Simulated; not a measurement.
# Barriers and T(E) in SiC/Zr, part 5 of 5

Is SiC/Zr a contact for electrons or for holes? The semiconductor is SiC zinc blende(111), undoped, with its far face capped by hydrogen, and the metal is Zr hcp(0001), in direct contact. After relaxation the nearest pair at the metal is Zr–Si at 3.08 Å, at a slant. The common net has a side of 3.097 Å, which strains the semiconductor by +0.0 % and the metal by -4.1 %, against typed lattice constants near PBE's. The first steps treat the bulk crystals alone.

PBE DFT, plane waves, PAW files (the session's first sound run).

So far, potential step in the lower lead (meV): step 5 (T(E) from the semiconductor into the metal, atomic planes …) 0.9.

## 9. The first cell with another functional, cutoff 500 eV

This step: r2SCAN DFT, plane waves, PAW files; ballistic transmission by layer matching between semi-infinite leads.

System of this step: SiC/Zr. The cell holds 39 atoms: 13 C, 13 Si, 12 Zr and 1 H. Its edges and angles: a = 3.097 Å, b = 3.097 Å, c = 92.239 Å, α = 90.0°, β = 90.0°, γ = 120.0°. Regions: left electrode, 20 atoms (10 C and 10 Si); barrier, 6 atoms (3 C and 3 Si); right electrode, 12 atoms (12 Zr). Vacuum lies along c.

r2SCAN opens the gap somewhat, so the first cell is run again with it to see how the barriers share the change.

Input file input.yaml:

```yaml
crystal:
  lattice:
    - [3.097, 0.0, 0.0]
    - [-1.5485, 2.6820806755, 0.0]
    - [0.0, 0.0, 92.2389474345]
  atoms:
    - { symbol: C, position: [0.66666667, 0.33333333, 0.1637052505] }
    - { symbol: Si, position: [0.0, 0.0, 0.1705582053] }
    - { symbol: C, position: [0.0, 0.0, 0.1911196184] }
    - { symbol: Si, position: [0.33333333, 0.66666667, 0.1979725731] }
    - { symbol: C, position: [0.33333333, 0.66666667, 0.2185339862] }
    - { symbol: Si, position: [0.66666667, 0.33333333, 0.2253869409] }
    - { symbol: C, position: [0.66666667, 0.33333333, 0.245948354] }
    - { symbol: Si, position: [0.0, 0.0, 0.2528013087] }
    - { symbol: C, position: [0.0, 0.0, 0.2733627218] }
    - { symbol: Si, position: [0.33333333, 0.66666667, 0.2802156765] }
    - { symbol: C, position: [0.33333333, 0.66666667, 0.3007770896] }
    - { symbol: Si, position: [0.66666667, 0.33333333, 0.3076300443] }
    - { symbol: C, position: [0.66666667, 0.33333333, 0.3281914574] }
    - { symbol: Si, position: [0.0, 0.0, 0.3350444121] }
    - { symbol: C, position: [0.0, 0.0, 0.3556058252] }
    - { symbol: Si, position: [0.33333333, 0.66666667, 0.3624587799] }
    - { symbol: C, position: [0.33333333, 0.66666667, 0.383020193] }
    - { symbol: Si, position: [0.66666667, 0.33333333, 0.3898731478] }
    - { symbol: C, position: [0.66666667, 0.33333333, 0.4104307195] }
    - { symbol: Si, position: [0.0, 0.0, 0.4172816769] }
    - { symbol: C, position: [0.0, 0.0, 0.4378625142] }
    - { symbol: Si, position: [0.33333333, 0.66666667, 0.4447093622] }
    - { symbol: C, position: [0.33333333, 0.66666667, 0.4652833906] }
    - { symbol: Si, position: [0.66666667, 0.33333333, 0.4721205548] }
    - { symbol: C, position: [0.66666667, 0.33333333, 0.4926917671] }
    - { symbol: Si, position: [0.0, 0.0, 0.5000536985] }
    - { symbol: Zr, position: [0.33333333, 0.66666667, 0.5272741186] }
    - { symbol: Zr, position: [0.66666667, 0.33333333, 0.5555538098] }
    - { symbol: Zr, position: [0.33333333, 0.66666667, 0.584881816] }
    - { symbol: Zr, position: [0.66666667, 0.33333333, 0.6141416473] }
    - { symbol: Zr, position: [0.33333333, 0.66666667, 0.6434014786] }
    - { symbol: Zr, position: [0.66666667, 0.33333333, 0.6726613099] }
    - { symbol: Zr, position: [0.33333333, 0.66666667, 0.7019211411] }
    - { symbol: Zr, position: [0.66666667, 0.33333333, 0.7311809724] }
    - { symbol: Zr, position: [0.33333333, 0.66666667, 0.7604408037] }
    - { symbol: Zr, position: [0.66666667, 0.33333333, 0.789700635] }
    - { symbol: Zr, position: [0.33333333, 0.66666667, 0.8189604662] }
    - { symbol: Zr, position: [0.66666667, 0.33333333, 0.8482202975] }
    - { symbol: H, position: [0.66666667, 0.33333333, 0.1517797025] }
kpoints:
  mp_grid: { grid: [12, 12, 1] }
scf:
  occupations: { method: fermi_dirac, width: 0.1 }
  max_iter: 150
hamiltonian:
  xc: r2scan
efield:
  axis: 3
  dipole_correction: true
output:
  transmission:
    kmesh: [18, 18]
    e_range: [-2.5, 2.5]
    de: 0.05
    leads: [[8, 10], [32, 34]]
  dos: { projected: true, e_range: [-6, 5], de: 0.05 }
  write_potential: true
  write_density: true
  volumetric_format: npy
```

The run is started by

```console
$ dft run input.yaml --threads 4 --pin off --max-ram 12288MiB --backend cpu --events-out ev --progress --plain --runs-dir out
```

Numbers of over 12 decimals in the logs are rounded to 6 here.

Output:

```text
[...]
Crystal: 39 atoms, lattice volume = 766.174 Å³
Basis set: ecut = 500 eV, 19573 PW (Γ), exchange–correlation on 96×96×2700 points (64 copies of the dense FFT grid, shifted against one another)
Bands: 164, of which v1, the nominal top of the filled ones, is band 125 counted from 1 (124 counted from 0)
Symmetry: 6 space group operations
[...]
k-points: 19 of 144 (time reversal used)
[...]
SCF iter   1: F=—  HF=-61940.737810 eV  |F-HF|=—  |Δ(HF+E_count)|=         —  Δρ=7.03e-3  dr2=2.16e1  dr2_τ=2.49e0  ethr=1.77e-3  p=-0.087 e·Å  D=-2.06e-2 V/Å  ΔV_dip=1.90 eV  dr2_dipole=1.12e0  V_vac-E_F(+/−)=4.51/2.61 eV  ⟨swp⟩=13.4  Hψ=18317  notcnv=0  defer=52
[...]
SCF iter  45: F=-61941.559195 eV  HF=-61941.559195 eV  |F-HF|=1.20e-8  |Δ(HF+E_count)|=  6.55e-11  Δρ=2.74e-7  dr2=1.16e-8  dr2_τ=5.32e-11  ethr=4.62e-12  p=-0.049 e·Å  D=-1.17e-2 V/Å  ΔV_dip=1.08 eV  dr2_dipole=6.99e-11  V_vac-E_F(+/−)=4.32/3.24 eV  ⟨swp⟩=1.2  Hψ=6769  notcnv=0
SCF 1 converged in 45 iterations: F = -61941.559195 eV  dr2 = 1.16e-8
[...]
transmission: 227 of 2257 steps passed
transmission: 455 of 2257 steps passed
[...]
transmission: 2257 of 2257 steps passed
[...]
SCF converged after 45 iterations
an eigenvalue changed by more than its tolerance at an iteration that met the thresholds in force, so the SCF went on 3 times, its first undamped step at iteration 25, and back to such an iteration's input 1 time: the last check found none over its tolerance
Free energy (F): -61941.559195 eV
[...]
Internal energy: -61941.125422 eV  (E = F + TS)
E sigma→0 (E₀):  -61941.342309 eV
Entropy (-TS):   -0.433773 eV (-11.122 meV/atom)
Fermi energy:    7.743922 eV
Dipole field:    D = -0.011666 V/Å  (p = -0.049398 e·Å, saw-weighted, corrected)
Work function:   Φ+ = 4.3187 eV   Φ− = 3.2426 eV
[...]
--- Band table (eV; the first three rows and the last of 19) ---
  k-point 0: bands = [... 121 lower, 8.0544, 8.1051, 8.1463, 8.2277, 8.8860, 8.8860, 8.9099, 8.9099, ... 35 higher]
  k-point 1: bands = [... 121 lower, 7.9661, 7.9945, 8.0761, 8.1041, 8.6103, 8.6453, 8.6659, 8.7213, ... 35 higher]
  k-point 2: bands = [... 121 lower, 7.7465, 7.7906, 7.8597, 7.9140, 8.0369, 8.1183, 8.2534, 8.3092, ... 35 higher]
  k-point 18: bands = [... 121 lower, 6.7937, 6.8592, 7.0914, 7.7615, 7.7622, 7.7827, 7.7848, 7.8228, ... 35 higher]
--- Transmission ---
  basis      : 85 plane waves across, 61 finite elements along
  points     : 37, standing for a mesh of 18 x 18
[...]
channels       : 0.000000e0 a spin
[...]
slowest decay  : 0.1900 /Å at (0.5000, 0.0000)
[...]
channels       : 7.006173e-1 a spin
[...]
slowest decay  : 0.0251 /Å at (0.4444, 0.1111)
  junction   : crystal 0 to crystal 1, 31.54 to 62.70 Å
    transmission   : 0.000000e0 a spin
[...]
```

Elapsed: 20 min, on 4 threads of Arm Neoverse V2, shared host; peak memory 8.4 GiB.

This step gave:

```yaml
free_energy: -61941.5592 eV
fermi_energy: 7.744 eV
channels_of_the_upper_lead: 0.7006
potential_step_in_the_lower_lead: 0.3 meV
potential_step_in_the_upper_lead: 19.1 meV
work_function_upper_face: 4.319 eV
work_function_lower_face: 3.243 eV
dipole_moment: -0.04940 e·Å
dipole_field: -0.01167 V/Å
```

One spin. Transmission, zone mean against energy, zero at the Fermi level:

| energy (eV) | transmission, zone mean |
| --- | --- |
| -2.50 | 0.439 |
| -2.35 | 0.395 |
| -2.25 | 0.342 |
| -2.10 | 0.228 |
| -1.95 | 0.120 |
| -1.80 | 0.0469 |
| -1.70 | 0.0110 |
| -1.55 | 0.00143 |
| -1.40 | 0 |
| -1.30 | 0 |
| -1.15 | 0 |
| -1.00 | 0 |
| -0.90 | 0 |
| -0.75 | 0 |
| -0.60 | 0 |
| -0.45 | 0 |
| -0.35 | 0 |
| -0.20 | 0 |
| -0.05 | 0 |
| 0.00 | 0 |
| 0.05 | 0 |
| 0.20 | 0 |
| 0.35 | 0 |
| 0.45 | 0 |
| 0.60 | 0.00703 |
| 0.75 | 0.0249 |
| 0.90 | 0.00859 |
| 1.00 | 0.0288 |
| 1.15 | 0.0881 |
| 1.30 | 0.111 |
| 1.40 | 0.134 |
| 1.55 | 0.126 |
| 1.70 | 0.0988 |
| 1.80 | 0.110 |
| 1.95 | 0.107 |
| 2.10 | 0.0834 |
| 2.25 | 0.0790 |
| 2.35 | 0.0814 |
| 2.50 | 0.0771 |

One spin. Table of open channels, zone mean by energy, zero at the Fermi level:

| energy (eV) | lower lead | upper lead |
| --- | --- | --- |
| -2.400 | 1.28 | 0.769 |
| -2.200 | 0.972 | 0.861 |
| -2.000 | 0.75 | 0.812 |
| -1.800 | 0.583 | 0.590 |
| -1.600 | 0.398 | 0.664 |
| -1.400 | 0.231 | 0.793 |
| -1.200 | 0.0648 | 0.954 |
| -1.000 | 0 | 1.11 |
| -0.800 | 0 | 1.25 |
| -0.600 | 0 | 1.19 |
| -0.400 | 0 | 0.824 |
| -0.200 | 0 | 0.645 |
| 0.000 | 0 | 0.701 |
| 0.200 | 0 | 1.04 |
| 0.400 | 0 | 1.25 |
| 0.600 | 0.00926 | 1.18 |
| 0.800 | 0.0278 | 1.27 |
| 1.000 | 0.0648 | 1.14 |
| 1.200 | 0.120 | 0.818 |
| 1.400 | 0.176 | 0.812 |
| 1.600 | 0.213 | 0.941 |
| 1.800 | 0.306 | 0.978 |
| 2.000 | 0.343 | 1.03 |
| 2.200 | 0.361 | 1.18 |
| 2.400 | 0.472 | 1.16 |

Projected DOS an atom over height of the atomic layer and energy from the Fermi level. Layers: H C Si C Si C Si C Si C Si C Si C Si C Si C Si C Si C Si C Si C Si Zr Zr Zr Zr Zr Zr Zr Zr Zr Zr Zr Zr; projections on atoms miss part of the total, and the computed bands can run out at the top of the range; a column is the mean of 3 neighbouring layers, the last of those left over.

Ten even steps from '_' (0.00 states/eV) to '@' (1.56 states/eV), each cell a mean:
```
__________________........
....::......::....++====++
..__..............++++++**
________________..++====**
____..__..________++++++++
__________________******##
__________________########
________________..##******
__________________@@@@@@@@
__________________%%%%@@@@
__________________======**
________________..@@%%%%%%
__________________##%%%%%%
......::..::......++++++++
..--::--::--::::::##%%####
::==::--::--::--::********
..--::--::--::--::------::
::--::--::--::--::........
..==------------::________
..--::--::::::::::________
::::::::::::::::::________
::....::::::..::::________
```
Columns: height of the atomic layer (Å) from 14.9 to 75.5 (not evenly spaced); rows upwards: energy from the Fermi level (eV) from -6 to 5.

The semiconductor's channels close between -1.15 and +0.60 eV. In the worse lead the potential repeats within 19 meV, which the program lets pass.

## 10. A repeat with changed settings: output.transmission.temperature = 900.0

This step: PBE DFT, plane waves, PAW files; ballistic transmission by layer matching between semi-infinite leads; changed: output.transmission.temperature = 900.0.

It is meant to test how the leads' temperature enters. Where the input is shown as a difference, that is against the step before, not the twin.

Changes to input.yaml since step 9:

```diff
@@ -51,3 +51,3 @@
 hamiltonian:
-  xc: r2scan
+  xc: pbe
 efield:
@@ -61,2 +61,3 @@
     leads: [[8, 10], [32, 34]]
+    temperature: 900.0
   dos: { projected: true, e_range: [-6, 5], de: 0.05 }
```

Output:

```text
[...]
Crystal: 39 atoms, lattice volume = 766.174 Å³
Basis set: ecut = 420 eV, 14889 PW (Γ)
Bands: 164, of which v1, the nominal top of the filled ones, is band 125 counted from 1 (124 counted from 0)
Symmetry: 6 space group operations
[...]
k-points: 19 of 144 (time reversal used)
[...]
SCF iter   1: F=—  HF=-61753.584890 eV  |F-HF|=—  |Δ(HF+E_count)|=         —  Δρ=5.37e-3  dr2=2.55e1  ethr=1.77e-3  p=-0.087 e·Å  D=-2.06e-2 V/Å  ΔV_dip=1.90 eV  dr2_dipole=9.15e-1  V_vac-E_F(+/−)=4.57/2.67 eV  ⟨swp⟩=13.3  Hψ=19281  notcnv=0  defer=36
[...]
SCF iter  21: F=-61753.449648 eV  HF=-61753.449648 eV  |F-HF|=3.52e-9  |Δ(HF+E_count)|=   1.41e-8  Δρ=7.49e-7  dr2=1.03e-8  ethr=4.02e-11  p=-0.046 e·Å  D=-1.09e-2 V/Å  ΔV_dip=1.00 eV  dr2_dipole=5.94e-10  V_vac-E_F(+/−)=4.26/3.25 eV  ⟨swp⟩=4.5  Hψ=4684  notcnv=0
SCF 1 converged in 21 iterations: F = -61753.449648 eV  dr2 = 1.03e-8
[...]
transmission: 241 of 2405 steps passed
transmission: 481 of 2405 steps passed
[...]
transmission: 2405 of 2405 steps passed
[...]
Second SCF, for the conductance: iteration 1, dr2 6.846e-3 eV
Second SCF, for the conductance: iteration 2, dr2 1.468e-4 eV
Second SCF, for the conductance: iteration 3, dr2 4.937e-4 eV
Second SCF, for the conductance: iteration 4, dr2 4.361e-5 eV
Second SCF, for the conductance: iteration 5, dr2 1.094e-5 eV
Second SCF, for the conductance: iteration 6, dr2 6.676e-7 eV
Second SCF, for the conductance: iteration 7, dr2 3.578e-7 eV
Second SCF, for the conductance: iteration 8, dr2 7.199e-8 eV
transmission: 241 of 2405 steps passed
transmission: 481 of 2405 steps passed
[...]
transmission: 2405 of 2405 steps passed
SCF converged after 21 iterations
Free energy (F): -61753.449648 eV
[...]
Internal energy: -61752.950368 eV  (E = F + TS)
E sigma→0 (E₀):  -61753.200008 eV
Entropy (-TS):   -0.499280 eV (-12.802 meV/atom)
Fermi energy:    7.705259 eV
Dipole field:    D = -0.010869 V/Å  (p = -0.046019 e·Å, saw-weighted, corrected)
Work function:   Φ+ = 4.2563 eV   Φ− = 3.2538 eV
[...]
--- Band table (eV; the first three rows and the last of 19) ---
  k-point 0: bands = [... 121 lower, 8.0003, 8.0512, 8.2334, 8.3645, 8.7363, 8.7363, 8.7487, 8.7487, ... 35 higher]
  k-point 1: bands = [... 121 lower, 7.9414, 7.9752, 7.9992, 8.0770, 8.4829, 8.5086, 8.5342, 8.5810, ... 35 higher]
  k-point 2: bands = [... 121 lower, 7.6638, 7.7066, 7.7668, 7.8152, 7.9646, 8.0294, 8.1533, 8.2117, ... 35 higher]
  k-point 18: bands = [... 121 lower, 6.8537, 6.9043, 7.1240, 7.8080, 7.8142, 7.8228, 7.8244, 7.8356, ... 35 higher]
--- Transmission ---
  basis      : 73 plane waves across, 65 finite elements along
  points     : 37, standing for a mesh of 18 x 18
  filling    : by a second SCF (8 iterations) under fermi_dirac of width 0.077556 eV on a mesh of 18 x 18 x 1, whose Fermi level is 7.715369 eV
[...]
filled         : 197.2 meV over the level at which it is neutral
    channels       : 0.000000e0 a spin
    conductance    : 7.7371e10 S/m² at 900 K; may be off by some 0.0 % by where its bands' edges are placed, 140.2 % from the k-mesh, 87.0 % from the distance to neutral
    slowest decay  : 0.1639 /Å at (0.5000, 0.0000)
[...]
filled         : 4.6 meV over the level at which it is neutral
    channels       : 6.820988e-1 a spin
[...]
slowest decay  : 0.0066 /Å at (0.1111, 0.1111)
  junction   : crystal 0 to crystal 1, 31.54 to 62.70 Å
    transmission   : 0.000000e0 a spin
    conductance    : 5.9084e10 S/m² at 900 K (6.0287e10 on every other point, 5.9392e10 on every other energy)
    error estimate : 0.5 % from the energy spacing and 0.0 % from band edges of the leads and from resonances (wavevectors taken as independent; lower de), 147.0 % from the k-mesh, 27.7 % from the steps of its leads' Hamiltonians or their offsets (lay more layers), 92.1 % from the distance to neutral
    resistance     : 1.0462e1 Ω µm² beyond half of each lead's own
```

The job ended after 15 min (4 threads; peak memory 4.9 GiB).

Numbers from this step:

```yaml
free_energy: -61753.4496 eV
fermi_energy: 7.705 eV
channels_of_the_upper_lead: 0.6821
potential_step_in_the_lower_lead: 0.4 meV
ballistic_conductance_of_the_lower_lead: 7.74e10 S/m²
potential_step_in_the_upper_lead: 20.2 meV
ballistic_conductance_of_the_upper_lead: 8.13e14 S/m²
junction_conductance: 5.91e10 S/m²
error_estimates_by_source_in_the_log_s_order: 0.5, 0, 147, 27.7, 92.1 %
resistance_area_product_beyond_the_leads: 10.46 Ω um²
work_function_upper_face: 4.256 eV
work_function_lower_face: 3.254 eV
dipole_moment: -0.04602 e·Å
dipole_field: -0.01087 V/Å
```

One spin. Transmission, zone mean against energy, zero at the Fermi level of the second SCF:

energy (eV), transmission, zone mean and a bar:
```
   -2.400      0.468 ##############################
   -2.200      0.445 #############################
   -2.000      0.287 ##################
   -1.800      0.124 ########
   -1.600      0.013 #
   -1.400      0.010 #
   -1.200      0.000 
   -1.000      0.000 
   -0.800      0.000 
   -0.600      0.000 
   -0.400      0.000 
   -0.200      0.000 
    0.000      0.000 
    0.200      0.000 
    0.400      0.000 
    0.600      0.026 ##
    0.700      0.059 ####
    0.800      0.014 #
    1.000      0.041 ###
    1.200      0.131 ########
    1.400      0.149 ##########
    1.550      0.153 ##########
    1.600      0.148 #########
    1.800      0.128 ########
    2.000      0.111 #######
    2.200      0.098 ######
    2.400      0.089 ######
```

One spin. Table of open channels, zone mean by energy, zero at the Fermi level of the second SCF:

| energy (eV) | lower lead | upper lead |
| --- | --- | --- |
| -2.400 | 1.41 | 0.833 |
| -2.200 | 1.32 | 0.861 |
| -2.000 | 1.05 | 0.806 |
| -1.800 | 0.75 | 0.608 |
| -1.600 | 0.583 | 0.552 |
| -1.400 | 0.435 | 0.645 |
| -1.200 | 0.213 | 0.880 |
| -1.000 | 0.0648 | 0.978 |
| -0.800 | 0 | 1.21 |
| -0.600 | 0 | 1.36 |
| -0.400 | 0 | 0.880 |
| -0.200 | 0 | 0.682 |
| 0.000 | 0 | 0.682 |
| 0.200 | 0 | 1.15 |
| 0.400 | 0 | 1.21 |
| 0.600 | 0.0278 | 1.22 |
| 0.800 | 0.0648 | 1.06 |
| 1.000 | 0.120 | 0.861 |
| 1.200 | 0.176 | 0.867 |
| 1.400 | 0.213 | 1.05 |
| 1.600 | 0.306 | 1.03 |
| 1.800 | 0.343 | 1.13 |
| 2.000 | 0.398 | 1.18 |
| 2.200 | 0.528 | 1.20 |
| 2.400 | 0.602 | 1.15 |

Projected DOS an atom over height of the atomic layer and energy from the Fermi level. Layers: H C Si C Si C Si C Si C Si C Si C Si C Si C Si C Si C Si C Si C Si Zr Zr Zr Zr Zr Zr Zr Zr Zr Zr Zr Zr; projections on atoms miss part of the total, and the computed bands can run out at the top of the range; a column is the mean of 3 neighbouring layers, the last of those left over.

Ten even steps from '0' (0.00 states/eV) to '9' (1.72 states/eV), each cell a mean:
```
0000000004445
0000000004545
0000000005556
0000000007777
0000000017665
0000000007888
0000000009999
0000000005668
0000000006656
0000000008888
0001010017777
1112121215555
1323232227777
2323232327766
1323232324443
2323232322221
1333232321111
1323232320000
1222222220000
1212221220000
2112121220000
2222122210000
```
Columns: height of the atomic layer (Å) from 14.9 to 75.5 (not evenly spaced); rows upwards: energy from the Fermi level (eV) from -6 to 3.15.

## 11. Outcome

```yaml
valence_edge_of_the_semiconductor_lead_against_the_fermi_level_6_planes: -1.00 eV
conduction_edge_of_the_semiconductor_lead_against_the_fermi_level_6_planes: +0.45 eV
valence_edge_of_the_semiconductor_lead_against_the_fermi_level_10_planes: -1.00 eV
conduction_edge_of_the_semiconductor_lead_against_the_fermi_level_10_planes: +0.45 eV
valence_edge_of_the_semiconductor_lead_against_the_fermi_level_14_planes: -1.00 eV
conduction_edge_of_the_semiconductor_lead_against_the_fermi_level_14_planes: +0.40 eV
valence_edge_of_the_semiconductor_lead_against_the_fermi_level_r2scan: -1.15 eV
conduction_edge_of_the_semiconductor_lead_against_the_fermi_level_r2scan: +0.60 eV
```

What this shows: The metal's Fermi level lies in the gap of the semiconductor, 0.45 eV under the first conduction channel and 1.00 eV over the last valence one, as read in the lead, away from the contact; bands can bend on the way there. The edges are read from the typed mesh and energy grid, to 0.05 eV at best. Adding 8 atomic planes to the layer under the metal moves the conduction edge by -0.05 eV, about one grid step or less. r2SCAN moves the edges to -1.15 and +0.60 eV, 1.75 eV apart on the grid against 1.45 eV. The semiconductor is undoped and only a few nanometres thick, with its far face capped by hydrogen. A semilocal functional narrows gaps, and the two barriers add up to the gap, so their sum is too small. No spin-orbit coupling, phonons, disorder or image charges enter; the interfaces are ordered, one cell wide and lattice-matched by strain. Semilocal gaps are too small, which can bring a band edge of the barrier nearer to the Fermi level than it is.

[Logs are printed without paths, hosts, clocks, repeated set-up lines and the standing remarks that a program may print on its own settings, such as how far it seeks lower states.]

[Hosts, paths, dates, database ids (printed as entryN), source tags and the programs' standing remarks are cut or masked in the printed files.]
